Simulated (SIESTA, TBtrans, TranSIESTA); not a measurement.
# Transport through C5 chain between two B chains (relaxed at zero bias, lead layers held), part 5 of 6

Wanted: T(E) and the current-voltage curve of C5 chain between two B chains (relaxed at zero bias, lead layers held). The current runs along the third cell vector; the first and last atoms are layers of the leads.

SIESTA 5.4.2, TranSIESTA 5.4.2 and TBtrans 5.4.2; PBE, numerical atomic orbitals (DZP), PseudoDojo norm-conserving files converted to PSML; Green functions with half-infinite leads (the session's first sound run).

So far, transmission at the Fermi level: step 5 (transmission at zero bias) 1.63; step 7 (bias 0.2 V) 1.63. Also open channels of the lead: step 5 2.00.

### Step 9. Transmission and current under bias, bias 0.4 V

This step: PBE, numerical atomic orbitals (DZP), PseudoDojo norm-conserving files converted to PSML; open system by non-equilibrium Green functions (TBtrans 5.4.2).

TBT.fdf

```
TS.Voltage 0.4 eV
%block TBT.k
  1 0 0 0.0
  0 1 0 0.0
  0 0 1 0.0
%endblock TBT.k
%block TBT.Contour.line
  from -2.0125 eV to 2.0125 eV
  delta 0.025 eV
  method mid-rule
%endblock TBT.Contour.line
TBT.T.Bulk true
TBT.DOS.Gf true
TBT.T.Eig 3
TBT.Elecs.Eta 0.0001 eV
TBT.DOS.A true
TBT.Current.Orb true
%include DEV.fdf
```

On the command line:

```
$ OMP_NUM_THREADS=1 mpirun -n 4 tbtrans TBT.fdf > main.tbt0.4.out
```

Log:

```text
[set-up: chosen lines alone; mixer, timer, moment and ruler lines and repeats of a warning are left out throughout]
                           *  WELCOME TO TBtrans  *
reinit: Reading from file TBT.fdf
reinit: System Label: DEV
tbt: Number of transport k-points = 1
tbt: Electronic temperature (reference)             =  300.0000 K
tbt: Voltage                                        =    0.4000 Volts
tbt:           >> Electrodes <<
tbt: >> Left
tbt:   Chemical shift                               =    0.200000 eV
tbt:   Electronic temperature                       =  300.000000 K
[...]
tbt:   Electronic temperature                       =  300.000000 K
tbt:   Electrode self-energy imaginary Eta          =  0.1000E-03 eV
ts:              >> TBtrans contour <<
 Left principal cell is perfect!
 Right principal cell is perfect!
Region (9): [A]-device
  [ 6 -- 14 ]
  [ 1 -- 5 ]
  [ 6 -- 9 ]
  [ 15 -- 19 ]
  [ 11 -- 14 ]
Region (3): [TRI] device region
tbt: [memory] sum of electrode and sparse: 1.210 MB
tbt: Estimated file size of DEV.TBT.nc: 6.770 MB
[...]
Currents (ensure entire Fermi function window):
Left -> Right, V [V] / I [A]: 0.400000     V / 0.254244E-04 A
Left -> Right, V [V] / P [W]: 0.400000     V / -.506226E-05 W
```

It took 1.6 s on 4 MPI ranks of Arm Neoverse V2, shared host; peak memory 0.19 GiB.

One spin; bias 0.4 V; set to 0 where a lead has no channel. Table of transmission by energy, zero at the mean Fermi level:

energy (eV), transmission and a bar:
```
   -2.000       0.00 
   -1.800       0.00 
   -1.600       0.00 
   -1.400       0.00 
   -1.200       0.00 
   -1.000       0.00 
   -0.800       0.00 
   -0.600       1.25 ###################
   -0.400       1.53 #######################
   -0.200       1.62 #########################
    0.000       1.64 #########################
    0.200       1.65 #########################
    0.400       1.66 #########################
    0.600       1.68 ##########################
    0.800       1.71 ##########################
    1.000       1.74 ###########################
    1.200       1.79 ###########################
    1.400       1.84 ############################
    1.600       1.89 #############################
    1.800       1.93 #############################
    2.000       1.97 ##############################
```

The current is 50.8 μA for both spins, so I/V is 1.64 G0. TBtrans prints one spin, half of that.

### Step 10. Self-consistent junction under bias, bias 0.6 V

This step: PBE, numerical atomic orbitals (DZP), PseudoDojo norm-conserving files converted to PSML; open system by non-equilibrium Green functions (TranSIESTA 5.4.2).

The bias moves on to 0.6 V from the last converged density.

DEV.fdf

```
SystemLabel DEV
NumberOfAtoms 19
NumberOfSpecies 2
%block ChemicalSpeciesLabel
  1 5 B
  2 6 C
%endblock ChemicalSpeciesLabel
LatticeConstant 1.0 Ang
%block LatticeVectors
  9.000000 0.000000 0.000000
  0.000000 9.000000 0.000000
  0.000000 0.000000 28.028200
%endblock LatticeVectors
AtomicCoordinatesFormat Ang
%block AtomicCoordinatesAndAtomicSpecies
  4.500000 4.500000 0.775000 1
  4.500000 4.500000 2.325000 1
  4.500000 4.500000 3.875000 1
  4.500000 4.500000 5.425000 1
  4.500000 4.500000 6.975000 1
  4.500000 4.500000 8.506869 1
  4.500000 4.500000 10.046980 1
  4.500000 4.500000 11.431966 2
  4.500000 4.500000 12.719772 2
  4.500000 4.500000 14.009437 2
  4.500000 4.500000 15.299438 2
  4.500000 4.500000 16.587722 2
  4.500000 4.500000 17.974173 1
  4.500000 4.500000 19.517794 1
  4.500000 4.500000 21.053200 1
  4.500000 4.500000 22.603200 1
  4.500000 4.500000 24.153200 1
  4.500000 4.500000 25.703200 1
  4.500000 4.500000 27.253200 1
%endblock AtomicCoordinatesAndAtomicSpecies
XC.Functional GGA
XC.Authors PBE
PAO.BasisSize DZP
PAO.EnergyShift 0.01 Ry
PAO.SplitNorm 0.15
Mesh.Cutoff 250 Ry
ElectronicTemperature 300 K
Spin non-polarized
MaxSCFIterations 120
SCF.MustConverge true
SCF.DM.Tolerance 0.002
SCF.H.Tolerance 0.03 eV
TS.SCF.DM.Tolerance 0.0001
TS.SCF.H.Tolerance 3.675e-04 Ry
SCF.Mixer.Method Pulay
SCF.Mixer.Weight 0.1
SCF.Mixer.History 4
WriteMullikenPop 1
%block kgrid.MonkhorstPack
  1 0 0 0.0
  0 1 0 0.0
  0 0 6 0.0
%endblock kgrid.MonkhorstPack
%block TS.Elecs
  Left
  Right
%endblock TS.Elecs
%block TS.Elec.Left
  HS ELEC.TSHS
  DM-init bulk
  chemical-potential Left
  semi-inf-direction -A3
  electrode-position 1
  bulk true
  Eta 0.0001 eV
  Out-of-core true
  tbt.Out-of-core false
%endblock TS.Elec.Left
%block TS.Elec.Right
  HS ELEC.TSHS
  DM-init bulk
  chemical-potential Right
  semi-inf-direction +A3
  electrode-position end -1
  bulk true
  Eta 0.0001 eV
  Out-of-core true
  tbt.Out-of-core false
%endblock TS.Elec.Right
%block TS.ChemPots
  Left
  Right
%endblock TS.ChemPots
%block TS.ChemPot.Left
  mu V/2
  contour.eq
    begin
      C-Left
      T-Left
    end
%endblock TS.ChemPot.Left
%block TS.Contour.C-Left
  part circle
  from -30.0 eV + V/2 to -10 kT + V/2
  points 25
  method g-legendre
%endblock TS.Contour.C-Left
%block TS.Contour.T-Left
  part tail
  from prev to inf
  points 10
  method g-fermi
%endblock TS.Contour.T-Left
%block TS.ChemPot.Right
  mu -V/2
  contour.eq
    begin
      C-Right
      T-Right
    end
%endblock TS.ChemPot.Right
%block TS.Contour.C-Right
  part circle
  from -30.0 eV - V/2 to -10 kT - V/2
  points 25
  method g-legendre
%endblock TS.Contour.C-Right
%block TS.Contour.T-Right
  part tail
  from prev to inf
  points 10
  method g-fermi
%endblock TS.Contour.T-Right
TS.Elecs.Neglect.Principal true
TS.Contours.Eq.Pole 2.5 eV
%block TS.Contours.nEq
  neq
%endblock TS.Contours.nEq
%block TS.Contour.nEq.neq
  part line
  from -|V|/2 - 5 kT to |V|/2 + 5 kT
  delta 0.02 eV
  method mid-rule
%endblock TS.Contour.nEq.neq
SaveElectrostaticPotential true
DM.UseSaveDM true
SolutionMethod transiesta
TS.Voltage 0.6 eV
TS.SCF.dQ.Converge false
TS.Contours.nEq.Eta 0.005 eV
```

On the command line:

```
$ OMP_NUM_THREADS=1 mpirun -n 4 siesta DEV.fdf > main.scf0.6.out
```

Log:

```text
[...]
initatomlists: Number of atoms, orbitals, and projectors:     19   247   152
siesta: k-grid: Number of k-points = 4
ts: Voltage                                         =    0.6000 Volts
Attempting to read DM, EDM from TSDE file... Succeeded...
InitMesh: MESH = 90 x 90 x 270 = 2187000
[...]
iscf     Eharris(eV)        E_KS(eV)     FreeEng(eV)     dDmax    Ef(eV) dHmax(eV)
[...]
ts-scf:   11    -2418.699463    -2418.702080    -2418.702080  0.000311 -5.536064  0.001096
ts-q:    30.444    13.662     1.408    13.662     1.458 -0.273E-01
[...]
ts-q:    30.444    13.662     1.408    13.662     1.458 -0.274E-01
ts-scf:   14    -2418.703441    -2418.703613    -2418.703613  0.000038 -5.536064  0.000399
[...]
SCF Convergence by DM+H criterion
max |DM_out - DM_in|         :     0.0000381242
max |H_out - H_in|      (eV) :     0.0003993463
     Q(TS) - Q(dev)          :    -0.0273827340
SCF cycle converged after 14 iterations
Total charge                  [Q]  :     61.97262
Excess charge                [dQ]  : -2.73827E-02
siesta:         Total =   -1904.642988
siesta:         Fermi =      -5.536064
dhscf: Vacuum level (max, mean) =    0.153803   -0.201872 eV
Job completed
```

The job ended after 11 s (4 MPI ranks; peak memory 0.96 GiB).

Electrostatic, mean over the points within 1.5 Å of the atoms' projections. Table of potential energy less that at 0 V, bias 0.6 V by z:

```
z (Å)  potential energy less that at 0 V, bias 0.6 V (eV)
    0                                               0.300
    1                                               0.286
    2                                               0.273
    3                                               0.260
    4                                               0.250
    5                                               0.246
    6                                               0.260
    7                                               0.299
    8                                               0.212
    9                                              0.0551
   10                                             0.00201
   11                                            -0.00130
   12                                              0.0288
   13                                            -0.00544
   14                                             0.00554
   15                                              0.0120
   16                                             -0.0216
   17                                             0.00683
   18                                             -0.0104
   19                                             -0.0894
   20                                              -0.246
   21                                              -0.312
   22                                              -0.267
   23                                              -0.253
   24                                              -0.255
   25                                              -0.264
   26                                              -0.276
   27                                              -0.288
```

The open region is not held to a fixed charge; it ends 0.027 electron under neutrality, which is small. Over a third of the bias falls in the electrode layers or within 2 Å of them; a longer scattering region was not tried.

### Step 11. Transmission and current under bias, bias 0.6 V

This step: PBE, numerical atomic orbitals (DZP), PseudoDojo norm-conserving files converted to PSML; open system by non-equilibrium Green functions (TBtrans 5.4.2).

Edit TBT.fdf of step 9 so:

```diff
@@ -1,2 +1,2 @@
-TS.Voltage 0.4 eV
+TS.Voltage 0.6 eV
 %block TBT.k
```

On the command line:

```
$ OMP_NUM_THREADS=1 mpirun -n 4 tbtrans TBT.fdf > main.tbt0.6.out
```

Log:

```text
[set-up: chosen lines alone; mixer, timer, moment and ruler lines and repeats of a warning are left out throughout]
                           *  WELCOME TO TBtrans  *
reinit: Reading from file TBT.fdf
reinit: System Label: DEV
tbt: Number of transport k-points = 1
tbt: Electronic temperature (reference)             =  300.0000 K
tbt: Voltage                                        =    0.6000 Volts
tbt:           >> Electrodes <<
tbt: >> Left
tbt:   Chemical shift                               =    0.300000 eV
tbt:   Electronic temperature                       =  300.000000 K
[...]
tbt:   Electronic temperature                       =  300.000000 K
tbt:   Electrode self-energy imaginary Eta          =  0.1000E-03 eV
ts:              >> TBtrans contour <<
 Left principal cell is perfect!
 Right principal cell is perfect!
Region (9): [A]-device
  [ 6 -- 14 ]
  [ 1 -- 5 ]
  [ 6 -- 9 ]
  [ 15 -- 19 ]
  [ 11 -- 14 ]
Region (3): [TRI] device region
tbt: [memory] sum of electrode and sparse: 1.210 MB
tbt: Estimated file size of DEV.TBT.nc: 6.770 MB
[...]
Currents (ensure entire Fermi function window):
Left -> Right, V [V] / I [A]: 0.600000     V / 0.383675E-04 A
Left -> Right, V [V] / P [W]: 0.600000     V / -.113984E-04 W
```

It took 1.6 s on 4 MPI ranks; peak memory 0.19 GiB.

One spin; bias 0.6 V; set to 0 where a lead has no channel. The transmission by energy, zero at the mean Fermi level:

```
energy (eV)  transmission
     -2.000             0
     -1.900             0
     -1.800             0
     -1.700             0
     -1.600             0
     -1.500             0
     -1.400             0
     -1.300             0
     -1.200             0
     -1.100             0
     -1.000             0
     -0.900             0
     -0.800             0
     -0.700             0
     -0.600         0.837
     -0.500          1.30
     -0.400          1.48
     -0.300          1.57
     -0.200          1.62
     -0.100          1.65
      0.000          1.66
      0.100          1.67
      0.200          1.67
      0.300          1.67
      0.400          1.68
      0.500          1.68
      0.600          1.69
      0.700          1.69
      0.800          1.71
      0.900          1.72
      1.000          1.74
      1.100          1.76
      1.200          1.78
      1.300          1.81
      1.400          1.84
      1.500          1.86
      1.600          1.89
      1.700          1.91
      1.800          1.93
      1.900          1.95
      2.000          1.97
```

The current is 76.7 μA for both spins, so I/V is 1.65 G0. TBtrans prints one spin, half of that. By hand: Landauer's sum over the window from -0.3 to 0.3 eV: T at five even points is 1.57, 1.64, 1.66, 1.67, 1.67, Simpson's rule gives a mean of 1.65, and I ≈ 77.48 µS × 1.65 × 0.6 V = 76.8 μA, with sharp Fermi edges.

### Step 12. Transmission and current under bias, bias 0.8 V

The self-consistent run for this step, of the same form as before, is left out; it ended after 14 cycles with 0.031 electron out of balance.

Edit TBT.fdf of step 11 so:

```diff
@@ -1,2 +1,2 @@
-TS.Voltage 0.6 eV
+TS.Voltage 0.8 eV
 %block TBT.k
```

On the command line:

```
$ OMP_NUM_THREADS=1 mpirun -n 4 tbtrans TBT.fdf > main.tbt0.8.out
```

Log:

```text
[set-up: chosen lines alone; mixer, timer, moment and ruler lines and repeats of a warning are left out throughout]
                           *  WELCOME TO TBtrans  *
reinit: Reading from file TBT.fdf
reinit: System Label: DEV
tbt: Number of transport k-points = 1
tbt: Electronic temperature (reference)             =  300.0000 K
tbt: Voltage                                        =    0.8000 Volts
tbt:           >> Electrodes <<
tbt: >> Left
tbt:   Chemical shift                               =    0.400000 eV
tbt:   Electronic temperature                       =  300.000000 K
[...]
tbt:   Electronic temperature                       =  300.000000 K
tbt:   Electrode self-energy imaginary Eta          =  0.1000E-03 eV
ts:              >> TBtrans contour <<
 Left principal cell is perfect!
 Right principal cell is perfect!
Region (9): [A]-device
  [ 6 -- 14 ]
  [ 1 -- 5 ]
  [ 6 -- 9 ]
  [ 15 -- 19 ]
  [ 11 -- 14 ]
Region (3): [TRI] device region
tbt: [memory] sum of electrode and sparse: 1.210 MB
tbt: Estimated file size of DEV.TBT.nc: 6.770 MB
[...]
Currents (ensure entire Fermi function window):
Left -> Right, V [V] / I [A]: 0.800000     V / 0.512975E-04 A
Left -> Right, V [V] / P [W]: 0.800000     V / -.200167E-04 W
```

Elapsed: 1.6 s, on 4 MPI ranks; peak memory 0.19 GiB.

One spin; bias 0.8 V; set to 0 where a lead has no channel. Table of transmission by energy, zero at the mean Fermi level:

energy (eV), transmission and a bar:
```
   -2.000       0.00 
   -1.900       0.00 
   -1.800       0.00 
   -1.700       0.00 
   -1.600       0.00 
   -1.500       0.00 
   -1.400       0.00 
   -1.300       0.00 
   -1.200       0.00 
   -1.100       0.00 
   -1.000       0.00 
   -0.900       0.00 
   -0.800       0.00 
   -0.700       0.00 
   -0.600       0.00 
   -0.500       0.89 ##############
   -0.400       1.38 #####################
   -0.300       1.56 ########################
   -0.200       1.64 #########################
   -0.100       1.69 ##########################
    0.000       1.71 ##########################
    0.100       1.71 ##########################
    0.200       1.71 ##########################
    0.300       1.70 ##########################
    0.400       1.70 ##########################
    0.500       1.70 ##########################
    0.600       1.70 ##########################
    0.700       1.70 ##########################
    0.800       1.71 ##########################
    0.900       1.72 ##########################
    1.000       1.74 ###########################
    1.100       1.75 ###########################
    1.200       1.78 ###########################
    1.300       1.80 ############################
    1.400       1.83 ############################
    1.500       1.85 ############################
    1.600       1.88 #############################
    1.700       1.90 #############################
    1.800       1.92 #############################
    1.900       1.95 ##############################
    2.000       1.96 ##############################
```

The current is 103 μA for both spins, so I/V is 1.66 G0. TBtrans prints one spin, half of that.

### Step 13. The open system under bias, bias 1 V

This step: PBE, numerical atomic orbitals (DZP), PseudoDojo norm-conserving files converted to PSML; open system by non-equilibrium Green functions (TranSIESTA 5.4.2).

The bias moves on to 1 V from the last converged density.

Edit DEV.fdf of step 10 so:

```diff
@@ -142,3 +142,3 @@
 SolutionMethod transiesta
-TS.Voltage 0.6 eV
+TS.Voltage 1.0 eV
 TS.SCF.dQ.Converge false
```

On the command line:

```
$ OMP_NUM_THREADS=1 mpirun -n 4 siesta DEV.fdf > main.scf1.out
```

Log:

```text
[...]
initatomlists: Number of atoms, orbitals, and projectors:     19   247   152
siesta: k-grid: Number of k-points = 4
ts: Voltage                                         =    1.0000 Volts
Attempting to read DM, EDM from TSDE file... Succeeded...
InitMesh: MESH = 90 x 90 x 270 = 2187000
[...]
iscf     Eharris(eV)        E_KS(eV)     FreeEng(eV)     dDmax    Ef(eV) dHmax(eV)
[...]
ts-scf:   12    -2418.481522    -2418.471198    -2418.471198  0.000896 -5.536064  0.003957
ts-q:    30.507    13.662     1.333    13.662     1.456 -0.416E-01
[...]
ts-q:    30.507    13.662     1.333    13.662     1.456 -0.417E-01
ts-scf:   15    -2418.469129    -2418.467254    -2418.467254  0.000060 -5.536064  0.001233
[...]
SCF Convergence by DM+H criterion
max |DM_out - DM_in|         :     0.0000598087
max |H_out - H_in|      (eV) :     0.0012333726
     Q(TS) - Q(dev)          :    -0.0416800392
SCF cycle converged after 15 iterations
Total charge                  [Q]  :     61.95832
Excess charge                [dQ]  : -4.16800E-02
siesta:         Total =   -1904.406629
siesta:         Fermi =      -5.536064
dhscf: Vacuum level (max, mean) =    0.353873   -0.216378 eV
Job completed
```

It took 12 s on 4 MPI ranks; peak memory 0.96 GiB.

Electrostatic, mean over the points within 1.5 Å of the atoms' projections. The potential energy less that at 0 V, bias 1 V by z:

z (Å), potential energy less that at 0 V, bias 1 V (eV) and a bar from the least value:
```
        0      0.500 ##############################
        1      0.474 #############################
        2      0.448 ############################
        3      0.423 ############################
        4      0.401 ###########################
        5      0.390 ###########################
        6      0.413 ###########################
        7      0.465 #############################
        8      0.238 ######################
        9     -0.022 ###############
       10     -0.019 ###############
       11      0.000 ###############
       12      0.031 ################
       13     -0.021 ###############
       14      0.012 ################
       15      0.004 ###############
       16     -0.044 ##############
       17      0.009 ################
       18     -0.059 ##############
       19     -0.221 #########
       20     -0.441 ##
       21     -0.517 
       22     -0.451 ##
       23     -0.424 ###
       24     -0.425 ###
       25     -0.438 ##
       26     -0.457 ##
       27     -0.479 #
```

The open region is not held to a fixed charge; it ends 0.042 electron under neutrality, which can shift levels. Over a third of the bias falls in the electrode layers or within 2 Å of them; a longer scattering region was not tried.

[end of part 5 of 6]

[Logs are printed without paths, hosts, clocks, repeated set-up lines and the standing remarks that a program may print on its own settings, such as how far it seeks lower states.]

[Hosts, paths, dates, database ids (printed as entryN), source tags and the programs' standing remarks are cut or masked in the printed files.]

[The hand estimate by Mott's formula is printed only where it lies within 25 % of the full integral.]
